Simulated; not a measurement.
# Mo (Im-3m): ballistic conductance, part 3 of 3

Is Mo (Im-3m) a good ballistic conductor?

unnamed code; plane-wave DFT, PBE, PAW files; ballistic transport by layer matching (Landauer), zero bias.

So far, lead conductance per cell (G₀): step 3 (current along the normal of (100)) 1.62.

### 7. Figures of merit

This step: plane-wave DFT, PBE, PAW files; ballistic transport by layer matching (Landauer), zero bias; Drude sums at 300 K from the states by energy.

Numbers from this step:

```
neutral level                                   : 0.01071 eV from the run's Fermi level
DOS at the Fermi level                          : 0.5917 states/eV a cell
DOS at the Fermi level per atom                 : 0.5917 states/eV an atom
plasma energies                                 : 8.668, 8.668, 8.668 eV
r.m.s. Fermi speed                              : 870135 m/s
resistivity × relaxation time, principal values : 6.51e-22, 6.51e-22, 6.51e-22 Ω m s
resistivity × relaxation time                   : 6.51e-22 Ω m s
```

Conductivity over relaxation time, 300 K, Cartesian axes of the cell (S/(m s)):

```
1535390000000000065536                      0                      0
                     0 1535390000000000065536                      0
                     0                      0 1535390000000000065536
```

The density of states, thermal kernel of 300 K by energy, zero at the neutral level; read off at these points:

```
energy (eV)  density of states, thermal kernel of 300 K (states/eV a cell)
      -1.50                                                           1.43
      -1.40                                                           1.09
      -1.35                                                          0.877
      -1.25                                                          0.723
      -1.20                                                          0.685
      -1.10                                                          0.628
      -1.00                                                          0.588
      -0.95                                                          0.572
      -0.85                                                          0.547
      -0.75                                                          0.529
      -0.70                                                          0.523
      -0.60                                                          0.514
      -0.55                                                          0.512
      -0.45                                                          0.512
      -0.35                                                          0.518
      -0.30                                                          0.522
      -0.20                                                          0.537
      -0.10                                                          0.559
      -0.05                                                          0.573
       0.00                                                          0.592
       0.05                                                          0.617
       0.10                                                          0.662
       0.20                                                          0.858
       0.30                                                          0.917
       0.35                                                          0.929
       0.45                                                          0.955
       0.55                                                          0.985
       0.60                                                           1.00
       0.70                                                           1.04
       0.75                                                           1.06
       0.85                                                           1.11
       0.95                                                           1.19
       1.00                                                           1.25
       1.10                                                           1.33
       1.15                                                           1.33
       1.20                                                           1.32
       1.25                                                           1.32
       1.35                                                           1.30
       1.40                                                           1.29
       1.50                                                           1.32
```

Squared plasma energy, xx = yy = zz against chemical potential, zero at the neutral level:

chemical potential (eV), squared plasma energy, xx = yy = zz (eV²) and a bar from the least value:
```
    -1.50         96 ######################
    -1.35         90 ###############
    -1.20         86 ###########
    -1.05         82 ########
    -0.95         81 ######
    -0.80         78 ####
    -0.65         76 ##
    -0.50         75 #
    -0.35         75 
    -0.20         75 
    -0.05         75 
     0.00         75 #
     0.05         75 #
     0.20         79 #####
     0.35         87 ############
     0.50         93 ###################
     0.65         99 ########################
     0.80        102 ############################
     0.95        104 ##############################
     1.05        104 #############################
     1.20        101 ###########################
     1.35         97 ######################
     1.50         91 #################
```

The last column is rho x lambda for a spherical Fermi surface alone. Sharvin, by row:

```
   run  G per area (S/m²)  0.75 / (G per area) (Ω m²)
hkl100            1.27e15                    5.93e-16
hkl110            1.20e15                    6.23e-16
hkl111            1.29e15                    5.83e-16
hkl211            1.24e15                    6.03e-16
```

### 8. Transmission mesh of span 20 Å

This rung of the mesh ladder takes 8×8 points.

This step: plane-wave DFT, PBE, PAW files; ballistic transport by layer matching (Landauer), zero bias.

System of this step: Mo. It takes space group Im-3m (No. 229, cubic). The conventional cell has a = 3.147 Å, b = 3.147 Å, c = 3.147 Å, α = 90.00°, β = 90.00°, γ = 90.00°. Nearest to Mo lie 8 Mo at 2.73 Å. built on the (1 1 0) plane.

Input file input.yaml:

```yaml
crystal:
  lattice:
    - [2.7253819457, 0.0, 0.0]
    - [-0.9084606486, 2.5695147402, 0.0]
    - [0.0, 0.0, 4.4505300808]
  atoms:
    - { symbol: Mo, position: [0.0, 0.0, 0.0] }
    - { symbol: Mo, position: [0.5, 0.5, 0.5] }
hamiltonian:
  xc: pbe
scf:
  occupations: { method: fermi_dirac, width: 0.1 }
kpoints:
  mp_grid: { grid: [15, 15, 9] }
output:
  transmission: { leads: [[0, 0]], kmesh: [8, 8], e_range: [-0.27, 0.27], de: 0.036 }
```

Started as:

```console
dft run input.yaml --threads 8 --pin off --max-ram 14336MiB --backend cpu --events-out ev --progress --plain --runs-dir out
```

Numbers of over 12 decimals in the logs are rounded to 6 here.

The log of the run:

```text
[...]
Crystal: 2 atoms, lattice volume = 31.167 Å³
Basis set: ecut = 420 eV, 633 PW (Γ)
Bands: 18, of which v1, the nominal top of the filled ones, is band 14 counted from 1 (13 counted from 0)
Symmetry: 16 space group operations
[...]
k-points: 320 of 2025
[...]
SCF iter   1: F=—  HF=-9912.058757 eV  |F-HF|=—  |Δ(HF+E_count)|=         —  Δρ=2.67e-3  dr2=1.13e-3  ethr=1.77e-3  ⟨swp⟩=5.1  Hψ=25645  notcnv=0
[...]
SCF iter   6: F=-9912.058607 eV  HF=-9912.058607 eV  |F-HF|=3.38e-8  |Δ(HF+E_count)|=   1.48e-7  Δρ=1.50e-5  dr2=3.95e-8  ethr=3.57e-10  ⟨swp⟩=2.0  Hψ=11547  notcnv=0
SCF 1 converged in 6 iterations: F = -9912.058607 eV  dr2 = 3.95e-8
[...]
transmission: 24 of 168 steps passed
transmission: 40 of 168 steps passed
[...]
transmission: 168 of 168 steps passed
SCF converged after 6 iterations
Free energy (F): -9912.058607 eV
[...]
Internal energy: -9912.016384 eV  (E = F + TS)
E sigma→0 (E₀):  -9912.037496 eV
Entropy (-TS):   -0.042223 eV (-21.112 meV/atom)
Fermi energy:    21.165690 eV
[...]
--- Band table (eV; the first three rows and the last of 320) ---
  k-point 0: bands = [... 10 lower, 17.7697, 19.8103, 19.8121, 19.8147, 22.8115, 22.8465, 22.8470, 22.8792]
  k-point 1: bands = [... 10 lower, 17.8199, 19.7369, 19.7998, 19.9393, 22.3096, 22.7307, 22.8484, 22.9856]
  k-point 2: bands = [... 10 lower, 17.9675, 19.5207, 19.7452, 20.3207, 21.4318, 22.4745, 22.8596, 22.8717]
  k-point 319: bands = [... 10 lower, 17.4193, 18.2909, 19.8910, 20.9840, 21.3609, 21.7763, 25.3493, 25.4874]
--- Transmission ---
  basis      : 63 plane waves across, 8 finite elements along
  points     : 21, standing for a mesh of 8 x 8
[...]
crystal 0  : Mo2, at the sites [0, 0], period 4.4505 Å: whole cells are its period
[...]
filled         : 30.5 meV over the level at which it is neutral
    channels       : 1.000000e0 a spin
[...]
slowest decay  : 0.0717 /Å at (0.3750, 0.1250)
```

It took 13 s on 8 threads of Arm Neoverse N1, shared host; peak memory 0.4 GiB.

The run finished with changed settings (output.transmission.kmesh = [8, 8]); it serves as a test.

### 9. Transmission mesh of span 40 Å

This rung of the mesh ladder takes 16×16 points.

input.yaml, as its differences from that of step 8:

```diff
@@ -15,2 +15,6 @@
 output:
-  transmission: { leads: [[0, 0]], kmesh: [8, 8], e_range: [-0.27, 0.27], de: 0.036 }
+  transmission:
+    leads: [[0, 0]]
+    kmesh: [16, 16]
+    e_range: [-0.27, 0.27]
+    de: 0.036
```

The log of the run:

```text
[...]
Crystal: 2 atoms, lattice volume = 31.167 Å³
Basis set: ecut = 420 eV, 633 PW (Γ)
Bands: 18, of which v1, the nominal top of the filled ones, is band 14 counted from 1 (13 counted from 0)
Symmetry: 16 space group operations
[...]
k-points: 320 of 2025
[...]
SCF iter   1: F=—  HF=-9912.058757 eV  |F-HF|=—  |Δ(HF+E_count)|=         —  Δρ=2.67e-3  dr2=1.13e-3  ethr=1.77e-3  ⟨swp⟩=5.1  Hψ=25645  notcnv=0
[...]
SCF iter   6: F=-9912.058607 eV  HF=-9912.058607 eV  |F-HF|=3.38e-8  |Δ(HF+E_count)|=   1.48e-7  Δρ=1.50e-5  dr2=3.95e-8  ethr=3.57e-10  ⟨swp⟩=2.0  Hψ=11547  notcnv=0
SCF 1 converged in 6 iterations: F = -9912.058607 eV  dr2 = 3.95e-8
[...]
transmission: 64 of 584 steps passed
transmission: 120 of 584 steps passed
[...]
transmission: 584 of 584 steps passed
SCF converged after 6 iterations
Free energy (F): -9912.058607 eV
[...]
Internal energy: -9912.016384 eV  (E = F + TS)
E sigma→0 (E₀):  -9912.037496 eV
Entropy (-TS):   -0.042223 eV (-21.112 meV/atom)
Fermi energy:    21.165690 eV
[...]
--- Band table (eV; the first three rows and the last of 320) ---
  k-point 0: bands = [... 10 lower, 17.7697, 19.8103, 19.8121, 19.8147, 22.8115, 22.8465, 22.8470, 22.8792]
  k-point 1: bands = [... 10 lower, 17.8199, 19.7369, 19.7998, 19.9393, 22.3096, 22.7307, 22.8484, 22.9856]
  k-point 2: bands = [... 10 lower, 17.9675, 19.5207, 19.7452, 20.3207, 21.4318, 22.4745, 22.8596, 22.8717]
  k-point 319: bands = [... 10 lower, 17.4193, 18.2909, 19.8910, 20.9840, 21.3609, 21.7763, 25.3493, 25.4874]
--- Transmission ---
  basis      : 63 plane waves across, 8 finite elements along
  points     : 73, standing for a mesh of 16 x 16
[...]
crystal 0  : Mo2, at the sites [0, 0], period 4.4505 Å: whole cells are its period
[...]
filled         : 26.6 meV under the level at which it is neutral
    channels       : 1.078125e0 a spin
[...]
slowest decay  : 0.0717 /Å at (0.3750, 0.1250)
```

It took 41 s on 8 threads; peak memory 0.41 GiB.

The run finished with changed settings (output.transmission.kmesh = [16, 16]); it serves as a test.

### 10. Transmission mesh of span 130 Å: output.transmission.kmesh = [52, 52]

This rung of the mesh ladder takes 52×52 points.

input.yaml, as its differences from that of step 9:

```diff
@@ -17,3 +17,3 @@
     leads: [[0, 0]]
-    kmesh: [16, 16]
+    kmesh: [52, 52]
     e_range: [-0.27, 0.27]
```

The log of the run:

```text
[...]
Crystal: 2 atoms, lattice volume = 31.167 Å³
Basis set: ecut = 420 eV, 633 PW (Γ)
Bands: 18, of which v1, the nominal top of the filled ones, is band 14 counted from 1 (13 counted from 0)
Symmetry: 16 space group operations
[...]
k-points: 320 of 2025
[...]
SCF iter   1: F=—  HF=-9912.058757 eV  |F-HF|=—  |Δ(HF+E_count)|=         —  Δρ=2.67e-3  dr2=1.13e-3  ethr=1.77e-3  ⟨swp⟩=5.1  Hψ=25645  notcnv=0
[...]
SCF iter   6: F=-9912.058607 eV  HF=-9912.058607 eV  |F-HF|=3.38e-8  |Δ(HF+E_count)|=   1.48e-7  Δρ=1.50e-5  dr2=3.95e-8  ethr=3.57e-10  ⟨swp⟩=2.0  Hψ=11547  notcnv=0
SCF 1 converged in 6 iterations: F = -9912.058607 eV  dr2 = 3.95e-8
[...]
transmission: 568 of 5624 steps passed
transmission: 1128 of 5624 steps passed
[...]
transmission: 5624 of 5624 steps passed
SCF converged after 6 iterations
Free energy (F): -9912.058607 eV
[...]
Internal energy: -9912.016384 eV  (E = F + TS)
E sigma→0 (E₀):  -9912.037496 eV
Entropy (-TS):   -0.042223 eV (-21.112 meV/atom)
Fermi energy:    21.165690 eV
[...]
--- Band table (eV; the first three rows and the last of 320) ---
  k-point 0: bands = [... 10 lower, 17.7697, 19.8103, 19.8121, 19.8147, 22.8115, 22.8465, 22.8470, 22.8792]
  k-point 1: bands = [... 10 lower, 17.8199, 19.7369, 19.7998, 19.9393, 22.3096, 22.7307, 22.8484, 22.9856]
  k-point 2: bands = [... 10 lower, 17.9675, 19.5207, 19.7452, 20.3207, 21.4318, 22.4745, 22.8596, 22.8717]
  k-point 319: bands = [... 10 lower, 17.4193, 18.2909, 19.8910, 20.9840, 21.3609, 21.7763, 25.3493, 25.4874]
--- Transmission ---
  basis      : 63 plane waves across, 8 finite elements along
  points     : 703, standing for a mesh of 52 x 52
[...]
crystal 0  : Mo2, at the sites [0, 0], period 4.4505 Å: whole cells are its period
[...]
filled         : 39.3 meV under the level at which it is neutral
    channels       : 1.069527e0 a spin
[...]
slowest decay  : 0.0395 /Å at (0.3462, 0.0962)
```

Run time: 5.8 min. Hardware: 8 threads; peak memory 0.4 GiB.

This step gave:

- free energy: -9912.0586 eV
- energy at zero smearing: -9912.0375 eV
- Fermi energy: 21.17 eV
- cell area: 7.003 Å²
- ballistic conductance of the lead: 1.18e15 S/m²
- estimated errors of the lead's conductance: 0, 2.3, 1.7 % (band edges, k-mesh, distance from neutral)
- lead conductance per cell: 1.065 G₀

Per spin. Table of open channels, zone mean, lead by energy, zero at the Fermi level:

```
energy (eV)  open channels, zone mean, lead
     -0.270                            1.03
     -0.234                            1.03
     -0.198                            1.07
     -0.162                            1.07
     -0.126                            1.07
     -0.090                            1.06
     -0.054                            1.05
     -0.018                            1.05
      0.018                            1.07
      0.054                            1.10
      0.090                            1.11
      0.126                            1.14
      0.162                            1.15
      0.198                            1.20
      0.234                            1.30
      0.270                            1.30
```

Open channels over k1 and k2. At -0.0180 eV from the Fermi level (the log's summary may quote the solved energy on the other side of it).

Ten even steps from '0' (0.00) to '9' (3.25), each cell a mean:
```
666643200000366666600001335666
666643200000036666600001334666
666643320000002555400001333346
333336866300000000233211333333
222258866651000000333333222222
000046666665200000333333310000
000004666988622222454333320000
000000366899733333466433330000
310000015788546665434322214555
664000000233566666633100006666
666510000234666666633100006666
666630000234666666533100001566
666630000334666665444200000035
133313333553344443899752000000
000013333566333333999766300000
000002333333200001667666650000
000001333333200000156666663000
333333323333200000004667983333
433333201121222100000246633444
665433200002666630000001336666
666633200002666664000001336666
666643200001566666200001336666
```
Columns: k1 (b1) from -0.5 to 0.481; rows upwards: k2 (b2) from -0.5 to 0.481.

K parallel (0, 0); listed up to 1.5 Å⁻¹. Table of Im kz of the slowest decaying states by energy, zero at the Fermi level:

```
energy (eV)  decay 1 (Å⁻¹)  decay 2 (Å⁻¹)  decay 3 (Å⁻¹)
     -0.270          0.428          0.513           1.03
     -0.234          0.425          0.519           1.02
     -0.198          0.423          0.526           1.02
     -0.162          0.421          0.532           1.01
     -0.126          0.418          0.538           1.01
     -0.090          0.415          0.544           1.00
     -0.054          0.412          0.550          0.995
     -0.018          0.408          0.555          0.989
      0.018          0.405          0.561          0.983
      0.054          0.401          0.566          0.977
      0.090          0.397          0.571          0.971
      0.126          0.392          0.576          0.964
      0.162          0.388          0.581          0.958
      0.198          0.383          0.586          0.951
      0.234          0.378          0.591          0.945
      0.270          0.372          0.595          0.938
```

### 11. Conductance against the mesh

This step: plane-wave DFT, PBE, PAW files; ballistic transport by layer matching (Landauer), zero bias; conductance against the mesh across the current.

The ballistic conductance of the lead by span of the mesh:

```
span of the mesh (Å)  ballistic conductance of the lead (S/m²)
                20.0                                    1.1e15
                40.0                                    1.2e15
                80.0                                    1.2e15
               130.0                                    1.2e15
```

### 12. Outcome

* Sharvin conductance along the normal of (100): 1.3e15 S/m²
* Sharvin conductance along the normal of (110): 1.2e15 S/m²
* Sharvin conductance along the normal of (111): 1.3e15 S/m²
* Sharvin conductance along the normal of (211): 1.2e15 S/m²
* DOS at the Fermi level per atom: 0.592 states/eV an atom
* r.m.s. Fermi speed: 8.7e5 m/s
* resistivity × relaxation time: 6.5e-22 Ω m s

What this shows: Mo (Im-3m) conducts ballistically at 1.2 to 1.3×10¹⁵ S/m², near copper's free-electron value, G0 k_F²/4π = 1.14×10¹⁵ S/m² for k_F = 1.36 Å⁻¹. The mean over these directions is 1.2×10¹⁵ S/m²; for a spherical Fermi surface 3/(4 G/A) would give ρλ = 6.0×10⁻¹⁶ Ω m², and narrow wires want a small ρλ. The best direction conducts 6.8 % more than the worst; with an error estimate of up to 5.6 % on each value, that isn't resolved. This Fermi surface has several sheets, so the spherical formula is a guide alone. With the measured resistivity, 5.52 µΩ cm at 300 K (CRC Handbook of Chemistry and Physics, 84th ed., 2003, Electrical Resistivity of Pure Metals), ρτ gives a relaxation time of 12 fs and a mean free path near 10 nm. A ballistic conductance counts channels; it says nothing of how often electrons scatter.

[Logs are printed without paths, hosts, clocks, repeated set-up lines and the standing remarks that a program may print on its own settings, such as how far it seeks lower states.]

[Hosts, paths, dates, database ids (printed as entryN), source tags and the programs' standing remarks are cut or masked in the printed files.]
